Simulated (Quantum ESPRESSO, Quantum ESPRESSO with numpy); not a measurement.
# What limits the mobility in ZnH2 (invented, CdI2 type)

Wanted: Fröhlich constants, polaron energies and a first estimate of mobilities in ZnH2 (invented, CdI2 type). The cell was relaxed beforehand at this level; its volume lies 35.0 % under that of the starting entry.

Calculated with Quantum ESPRESSO 7.5; DFT PBEsol, scalar-relativistic, plane waves, GBRV ultrasoft pseudopotentials.

## (1) Set-up

Symmetry: P-3m1, No. 164, trigonal system. Conventional cell: a = 2.739 Å, b = 2.739 Å, c = 4.262 Å, α = 90.00°, β = 90.00°, γ = 120.00°. Zn has 6 H at 1.86 Å nearest. H has 3 Zn at 1.86 Å nearest. Farther neighbours are not listed.

## (2) Ground state

The self-consistent density of the unstrained cell, on which its band runs build.

The input, scf.in:

```
 &control
    calculation='scf',
    prefix='x',
    outdir='./tmp',
    pseudo_dir='./pseudo',
    tprnfor=.true.,
    tstress=.true.,
 /
 &system
    ibrav=0,
    nat=3,
    ntyp=2,
    ecutwfc=45.0,
    ecutrho=270.0,
    occupations='fixed',
    nbnd=13,
 /
 &electrons
    conv_thr=1.0d-12,
    mixing_beta=0.7,
    electron_maxstep=100,
 /
ATOMIC_SPECIES
 Zn     65.3800  Zn.upf
 H       1.0080  H.upf
CELL_PARAMETERS angstrom
     2.738822204    0.000000000    0.000000000
    -1.369411102    2.371889605    0.000000000
     0.000000000    0.000000000    4.262202434
ATOMIC_POSITIONS crystal
 Zn     0.000000000   0.000000000   0.000000000
 H      0.333333333   0.666666667   0.231082425
 H      0.666666667   0.333333333   0.768917575
K_POINTS automatic
 9 9 6 0 0 0
```

On the command line:

```bash
> OMP_NUM_THREADS=1 mpirun -n 4 pw.x -nk 4 -in scf.in > scf.out
```

What it wrote:

```text
Program PWSCF v.7.5

     This program is part of the open-source Quantum ESPRESSO suite
     for quantum simulation of materials; please cite
         "P. Giannozzi et al., J. Phys.:Condens. Matter 21 395502 (2009);
         "P. Giannozzi et al., J. Phys.:Condens. Matter 29 465901 (2017);
         "P. Giannozzi et al., J. Chem. Phys. 152 154105 (2020);
     in publications or presentations arising from this work. More details at

     Message from routine setup:
[...]
Total force =     0.000029     Total SCF correction =     0.000000

     Computing stress (Cartesian axis) and pressure

          total   stress  (Ry/bohr**3)                   (kbar)     P=       -3.56
  -0.00002525   0.00000000  -0.00000000           -3.71        0.00       -0.00
   0.00000000  -0.00002525  -0.00000000            0.00       -3.71       -0.00
  -0.00000000  -0.00000000  -0.00002220           -0.00       -0.00       -3.27

     Writing all to output data dir ./tmp/x.save/ :
     XML data file, charge density, pseudopotentials, collected wavefunctions

   JOB DONE.
[key lines of the parts left out:]
!    total energy              =    -463.48188970 Ry
convergence has been achieved in  11 iterations
```

Wall time 4.8 s (4 MPI ranks of Arm Neoverse V1, shared host); peak memory 0.08 GiB; 19 s of CPU time.

This step gave:

| Quantity | Value |
| --- | --- |
| free energy | -6305.9924 eV |
| energy per atom | -2101.9975 eV |
| volume per atom | 9.229 Å³ |
| pressure | -0.3563 GPa |
| gap on the ground-state mesh | 1.725 eV |

At this level the gap is 1.72 eV on the k-mesh of the self-consistent run, which can miss the band edges.

## (3) Curvature at the band edges

The curvature is taken from levels at small steps around each extremum, in 13 directions and at two step lengths.

The input, bands.in:

```
 &control
  verbosity = 'high'
    calculation='bands',
    prefix='x',
    outdir='./tmp',
    pseudo_dir='./pseudo',
 /
 &system
  nbnd = 20
    ibrav=0,
    nat=3,
    ntyp=2,
    ecutwfc=45.0,
    ecutrho=270.0,
    occupations='fixed',
 /
 &electrons
  diago_full_acc = .true.
  diago_thr_init = 1.0d-9
    conv_thr=1.0d-12,
    mixing_beta=0.7,
    electron_maxstep=100,
 /
ATOMIC_SPECIES
 Zn     65.3800  Zn.upf
 H       1.0080  H.upf
CELL_PARAMETERS angstrom
     2.738822204    0.000000000    0.000000000
    -1.369411102    2.371889605    0.000000000
     0.000000000    0.000000000    4.262202434
ATOMIC_POSITIONS crystal
 Zn     0.000000000   0.000000000   0.000000000
 H      0.333333333   0.666666667   0.231082425
 H      0.666666667   0.333333333   0.768917575
K_POINTS crystal
 159
   0.333333333  0.333333333  0.000000000 1
   0.350769217  0.324615392  0.000000000 1
   0.333333333  0.348433252  0.000000000 1
   0.333333333  0.333333333  0.027134023 1
   0.345662365  0.337846072  0.000000000 1
   0.345662365  0.316491563  0.000000000 1
   0.345662365  0.327168818  0.019186652 1
   0.345662365  0.327168818 -0.019186652 1
      [... 151 more points cut here ...]
```

On the command line:

```bash
> OMP_NUM_THREADS=1 mpirun -n 4 pw.x -nk 4 -in bands.in > bands.out
```

What it wrote:

```text
[banner, memory and clock lines left out]
Program PWSCF v.7.5

     Atomic positions and unit cell read from directory:
     ./tmp/x.save/

     Message from routine setup:
     using ibrav=0 with symmetry is DISCOURAGED, use correct ibrav instead

     G-vector sticks info

     bravais-lattice index     =            0
     lattice parameter (alat)  =       5.1756  a.u.
     unit-cell volume          =     186.8482 (a.u.)^3
     number of atoms/cell      =            3
     number of atomic types    =            2
     number of electrons       =        22.00
[...]
18.0595  19.9364  31.7781  32.4258

          k = 0.3333 0.5948 0.0000 (   954 PWs)   bands (ev):

[...]
18.0365  19.9408  31.7257  32.4881

          k = 0.3333 0.5774 0.0174 (   954 PWs)   bands (ev):

[...]
17.8799  19.9354  32.1675  32.1675

     [... levels at further points cut ...]
          k = 0.2549 0.3865-0.0201 (   952 PWs)   bands (ev):

  -119.3538 -73.6869 -73.6827 -73.6785  -1.6190  -1.3241  -0.9165  -0.6049
    -0.4435   0.8430   5.8011   9.9214  11.4923  13.2429  16.3928  17.8547
    21.2110  22.8329  27.3264  30.5824

     XML data file, pseudopotentials, collected wavefunctions
```

Elapsed: 5 s, on 4 MPI ranks; peak memory 0.08 GiB; 19 s of CPU time.

Numbers from this step:

- gap: 1.686 eV
- least direct gap at the extrema: 3.163 eV

Principal masses from central differences at 0.008 and 0.03 1/Å; none where several bands meet, where no mass tensor could be fitted or where the gap at the point is too small for a parabola; 0.04 and 0.08 1/Å away from Γ, extrapolated to zero step, since the plane-wave count jumps with k. Band extrema:

```
      band           point      k1      k2      k3  valleys in the zone  degeneracy  E - E_VBM (eV)  direct gap there (eV)  m1 (m_e)  m2 (m_e)  m3 (m_e)  DOS mass of one valley (m_e)  conductivity mass (m_e)  non-parabolicity (1/eV)
conduction               K  0.3333  0.3333       0                    2           1           1.686                  3.374     0.214     0.214      1.54                         0.414                    0.301                        -
conduction  (0,0.44,-0.42)       0  0.4405  -0.418                    6           1           2.258                  3.163     0.132     0.758      1.11                         0.481                    0.306                        -
   valence        Γ-K 0.70  0.2348  0.2348       0                    6           1               0                  3.985      0.32     0.569      1.14                         0.593                    0.521                        -
```

The refined gap is 1.686 eV, 39 meV under the value on the ground-state mesh, which misses an extremum.

## (4) Deformation potentials

Levels of different cells share no zero. Differences between bands need none; single edges are taken against the potential at the nuclei and a deep semicore band.

This step: DFT PBEsol, scalar-relativistic, plane waves, GBRV ultrasoft pseudopotentials (Quantum ESPRESSO with numpy post-processing).

This step gave:

* modulus for uniform scaling (Voigt): 42.7 GPa
* conduction volume potential: -4.552 eV, from the deepest semicore band
* valence volume potential: -2.498 eV, from the deepest semicore band
* longitudinal constants: 120.7, 120.7, 17.6 GPa, along x, y and z of the run's Cartesian frame, ions relaxed
* effective acoustic potentials: 6.06, 2.99 eV, electrons and holes, as the scattering model takes them: the volume part, with a shear part where a uniaxial potential or b and d were obtained; below cubic symmetry the r.m.s. over the strain directions that were run, each counted once
* bulk modulus: 14.8 GPa
* volume deformation potential of the gap: -2.054 eV, dE_gap/dlnV
* pressure coefficient of the gap: -198.4 meV/GPa

Central differences at +-0.01; hydro per unit volume strain; mean over a degenerate set; potential at the nuclei: smooth potential under a Gaussian of 0.2 Å, mean over atoms; neither reference gives absolute potentials. Deformation, by row:

```
strain        band           point  kx (Å⁻¹)  ky (Å⁻¹)  kz (Å⁻¹)  dE/d(strain), from the electrostatic potential at the nuclei (eV)  the same from the deepest semicore band (eV)  lowest branch less the mean (eV)  highest branch less the mean (eV)
 hydro  conduction               K     0.765    -1.325         0                                                              -4.47                                        -4.552                                 -                                  -
 hydro  conduction  (0,0.44,-0.42)    -1.011     0.584     0.616                                                             -0.816                                        -0.899                                 -                                  -
 hydro     valence        Γ-K 0.70    -1.077         0         0                                                             -2.416                                        -2.498                                 -                                  -
    xx  conduction               K     0.765    -1.325         0                                                             -7.991                                        -8.149                                 -                                  -
    xx  conduction  (0,0.44,-0.42)    -1.011     0.584     0.616                                                             -5.384                                        -5.541                                 -                                  -
    xx  conduction  (0,0.44,-0.42)         0    -1.167     0.616                                                              3.544                                         3.387                                 -                                  -
    xx     valence        Γ-K 0.70    -1.077         0         0                                                             -6.221                                        -6.378                                 -                                  -
    xx     valence        Γ-K 0.70    -0.539    -0.933         0                                                             -0.853                                         -1.01                                 -                                  -
    zz  conduction               K     0.765    -1.325         0                                                              2.574                                         2.637                                 -                                  -
    zz  conduction  (0,0.44,-0.42)    -1.011     0.584     0.616                                                              2.387                                         2.449                                 -                                  -
    zz     valence        Γ-K 0.70    -1.077         0         0                                                             -1.956                                        -1.893                                 -                                  -
```

One per cent more volume, by uniform scaling, moves the gap of 1.69 eV by -21 meV.

## (5) Zone-centre phonons and dielectric response

Polar scattering is set by the two dielectric constants and the longitudinal optical modes, which linear response at the zone centre gives.

This step: DFT PBEsol, scalar-relativistic, plane waves, GBRV ultrasoft pseudopotentials (Quantum ESPRESSO 7.5).

The input, ph.in:

```
phonons
 &inputph
    prefix='x',
    outdir='./tmp',
    fildyn='g.dyn',
    tr2_ph=1.0d-16,
    epsil=.true.,
 /
0.000000000 0.000000000 0.000000000
```

scf.in is that of step 2.

On the command line:

```bash
> OMP_NUM_THREADS=1 mpirun -n 4 ph.x -nk 4 -in ph.in > ph.out
```

What it wrote:

```text
[banner, memory and clock lines left out]
Program PHONON v.7.5

     ./tmp/x.save/

     IMPORTANT: XC functional enforced from input :
     Exchange-correlation= PBESOL
                           (   1   4  10   8   0   0   0)
     Any further DFT definition will be discarded
     Please, verify this is what you really want

     G-vector sticks info

     Reading collected, re-writing distributed wavefunctions in ./tmp/

     Number and degeneracy of irreps per q-point
       N         xq(1)         xq(2)         xq(3)   N irreps
[...]
freq (    8) =      29.658020 [THz] =     989.285053 [cm-1]
     freq (    9) =      34.141100 [THz] =    1138.824501 [cm-1]
 **************************************************************************

     Mode symmetry, D_3d (-3m)  point group:

     freq (   1-   1) =        -22.1  [cm-1]   --> A_2u L_2'       I
     freq (   2-   3) =        -20.1  [cm-1]   --> E_u  L_3'       I
     freq (   4-   5) =        419.5  [cm-1]   --> E_u  L_3'       I
     freq (   6-   6) =        931.4  [cm-1]   --> A_2u L_2'       I
     freq (   7-   8) =        989.3  [cm-1]   --> E_g  L_3        R
     freq (   9-   9) =       1138.8  [cm-1]   --> A_1g L_1        R
```

The job ended after 1.8 min (4 MPI ranks; peak memory 0.15 GiB).

ε∞:

```
9.15 0.00 0.00
0.00 9.15 0.00
0.00 0.00 3.97
```

Born charge (rows field, columns displacement), before the sum rule (e), principal values of the symmetric part by kind of site:

```
atom  atoms with these values    low  middle   high   mean
 Zn1                        1   0.73    2.47   2.47   1.89
  H2                        2  -1.24   -1.24  -0.37  -0.95
```

In full for H2:

```
-1.24  0.00  0.00
 0.00 -1.24  0.00
 0.00  0.00 -0.37
```

Normalised displacements of the dynamical-matrix file; no sum rule. Modes at Γ, with each element's share of the kinetic energy (negative means imaginary):

```
mode  frequency (cm⁻¹)     symmetry  Zn %  H %
   1             -22.1  A_2u L_2' I    97    3
   2             -20.1   E_u L_3' I    97    3
   3             -20.1   E_u L_3' I    97    3
   4             419.5   E_u L_3' I     3   97
   5             419.5   E_u L_3' I     3   97
   6             931.4  A_2u L_2' I     3   97
   7             989.3    E_g L_3 R     0  100
   8             989.3    E_g L_3 R     0  100
   9            1138.8   A_1g L_1 R     0  100
```

Displacements in mode 1 (-22.1 cm⁻¹), the largest set to 1:
```
Zn1 0.00 0.00 1.00
H2  0.00 0.00 1.00
H3  0.00 0.00 1.00
```

Displacements in mode 5 (419.5 cm⁻¹), the largest set to 1:
```
Zn1  0.00 -0.03  0.00
H2   0.00  1.00  0.00
H3   0.00  1.00  0.00
```

The three lowest modes stand at up to 22 cm⁻¹ in size, where pure translations would give zero.

## (6) Modes, infrared intensities and the static constant

The dynamical matrix is diagonalised with the sum rule, and the modes' dipoles give the ionic part of the static constant.

The input, dynmat.in:

```
 &input
    fildyn='g.dyn',
    asr='simple',
    fileig='dynmat.eig',
    lperm=.true.,
 /
```

On the command line:

```bash
> dynmat.x -in dynmat.in > dynmat.out
```

What it wrote:

```text
[banner, memory and clock lines left out]
Program DYNMAT v.7.5

     Reading Dynamical Matrix from file g.dyn
     ...Force constants read
     ...epsilon and Z* read
     A direction for q was not specified:TO-LO splitting will be absent

     Polarizability (A^3 units)
     multiply by 0.318412 for Clausius-Mossotti correction
        17.951702   -0.000000    0.000000
         0.000000   17.951702    0.000000
         0.000000    0.000000    6.544573

     IR activities are in (D/A)^2/amu units

# mode   [cm-1]    [THz]      IR
    1     -0.00   -0.0000    0.0000
[...]
... with zone-center polar mode contributions
[...]
0.000000   40.922101    0.000000
         0.000000    0.000000    4.536387

00     0.000000   0.000000   )
 (  0.696583   0.000000    -0.121539   0.000000    -0.000000   0.000000   )
 ( -0.696583   0.000000     0.121539   0.000000    -0.000000   0.000000   )
     freq (    9) =      34.141006 [THz] =    1138.821377 [cm-1]
 (  0.000000   0.000000     0.000000   0.000000     0.000000   0.000000   )
 (  0.000000   0.000000     0.000000   0.000000    -0.707107   0.000000   )
 ( -0.000000   0.000000    -0.000000   0.000000     0.707107   0.000000   )
 **************************************************************************
```

It took 0.45 s on 1 thread; peak memory 0.15 GiB.

Unit eigenvectors of the mass-weighted matrix after the sum rule; no LO-TO term. The modes at Γ (shares of kinetic energy by element, %):

```
mode  frequency (cm⁻¹)     symmetry  Zn %  H %
   1               0.0  A_2u L_2' I    97    3
   2               0.0   E_u L_3' I    97    3
   3               0.0   E_u L_3' I    97    3
   4             418.5   E_u L_3' I     3   97
   5             418.5   E_u L_3' I     3   97
   6             931.4  A_2u L_2' I     3   97
   7             988.9    E_g L_3 R     0  100
   8             988.9    E_g L_3 R     0  100
   9            1138.8   A_1g L_1 R     0  100
```

Displacements in mode 5 (418.5 cm⁻¹), the largest set to 1:
```
Zn1 -0.01 -0.03  0.00
H2   0.47  1.00  0.00
H3   0.47  1.00  0.00
```

Displacements in mode 9 (1138.8 cm⁻¹), the largest set to 1:
```
Zn1  0.00  0.00  0.00
H2   0.00  0.00  1.00
H3   0.00  0.00 -1.00
```

Each mode apart, no LO-TO term. Lines of the infrared spectrum (strongest = 100):

```
position (cm⁻¹)  lines merged        label  IR intensity, relative
            419             2   E_u L_3' I                     100
            931             1  A_2u L_2' I                     4.4
            989             2    E_g L_3 R                     0.0
           1139             1   A_1g L_1 R                     0.0
```

ε₀ (ions relaxed, fixed cell):

```
40.92  0.00  0.00
 0.00 40.92  0.00
 0.00  0.00  4.54
```

The highest mode in this list at Γ, 1138.8 cm⁻¹, is mostly motion of H (100 % of the kinetic energy). The strongest infrared line lies at 419 cm⁻¹ (E_u L_3' I).

## (7) Zone-centre modes with the field of longitudinal waves

The input, dynmat.in:

```
 &input
    fildyn='g.dyn',
    asr='simple',
    fileig='dynmat.eig',
    q(1)=1.0,
    q(2)=0.0,
    q(3)=0.0,
 /
```

On the command line:

```bash
> dynmat.x -in dynmat.in > dynmat.out
```

What it wrote:

```text
[banner, memory and clock lines left out]
Program DYNMAT v.7.5

     Reading Dynamical Matrix from file g.dyn
     ...Force constants read
     ...epsilon and Z* read

     Polarizability (A^3 units)
     multiply by 0.318412 for Clausius-Mossotti correction
        17.951702   -0.000000    0.000000
         0.000000   17.951702    0.000000
         0.000000    0.000000    6.544573

     IR activities are in (D/A)^2/amu units

# mode   [cm-1]    [THz]      IR
    1      0.00    0.0000    0.0000
    2      0.00    0.0000    0.0000
    3      0.00    0.0000    0.0000
[...]
freq (    7) =      29.645565 [THz] =     988.869592 [cm-1]
 ( -0.000000   0.000000     0.000000   0.000000    -0.000000   0.000000   )
 ( -0.703668   0.000000     0.069657   0.000000     0.000000   0.000000   )
 (  0.703668   0.000000    -0.069657   0.000000     0.000000   0.000000   )
     freq (    8) =      29.645565 [THz] =     988.869592 [cm-1]
[...]
freq (    9) =      34.141006 [THz] =    1138.821377 [cm-1]
[...]
(  0.000000   0.000000    -0.000000   0.000000    -0.707107   0.000000   )
 (  0.000000   0.000000     0.000000   0.000000     0.707107   0.000000   )
 **************************************************************************
```

Elapsed: 0.46 s, on 1 thread; peak memory 0.15 GiB.

## (8) Zone-centre modes with the field of longitudinal waves

The input, dynmat.in:

```
 &input
    fildyn='g.dyn',
    asr='simple',
    fileig='dynmat.eig',
    q(1)=0.0,
    q(2)=0.0,
    q(3)=1.0,
 /
```

On the command line:

```bash
> dynmat.x -in dynmat.in > dynmat.out
```

What it wrote:

```text
[banner, memory and clock lines left out]
Program DYNMAT v.7.5

     Reading Dynamical Matrix from file g.dyn
     ...Force constants read
     ...epsilon and Z* read

     Polarizability (A^3 units)
     multiply by 0.318412 for Clausius-Mossotti correction
        17.951702   -0.000000    0.000000
         0.000000   17.951702    0.000000
         0.000000    0.000000    6.544573

     IR activities are in (D/A)^2/amu units

# mode   [cm-1]    [THz]      IR
    1     -0.00   -0.0000    0.0000
    2     -0.00   -0.0000    0.0000
    3     -0.00   -0.0000    0.0000
[...]
freq (    7) =      29.645565 [THz] =     988.869592 [cm-1]
 ( -0.000000   0.000000    -0.000000   0.000000    -0.000000   0.000000   )
 (  0.418576   0.000000     0.569907   0.000000     0.000000   0.000000   )
 ( -0.418576   0.000000    -0.569907   0.000000     0.000000   0.000000   )
     freq (    8) =      29.846086 [THz] =     995.558267 [cm-1]
[...]
freq (    9) =      34.141006 [THz] =    1138.821377 [cm-1]
[...]
(  0.000000   0.000000     0.000000   0.000000    -0.707107   0.000000   )
 (  0.000000   0.000000     0.000000   0.000000     0.707107   0.000000   )
 **************************************************************************
```

Wall time 0.45 s (1 thread); peak memory 0.15 GiB.

(Continued in part 2 of 2.)

[Launcher and loader lines and one remark on files are left out of these logs.]

[Logs are printed without paths, hosts, clocks, repeated set-up lines and the standing remarks that a program may print on its own settings, such as how far it seeks lower states.]

[Hosts, paths, dates, database ids (printed as entryN), source tags and the programs' standing remarks are cut or masked in the printed files.]
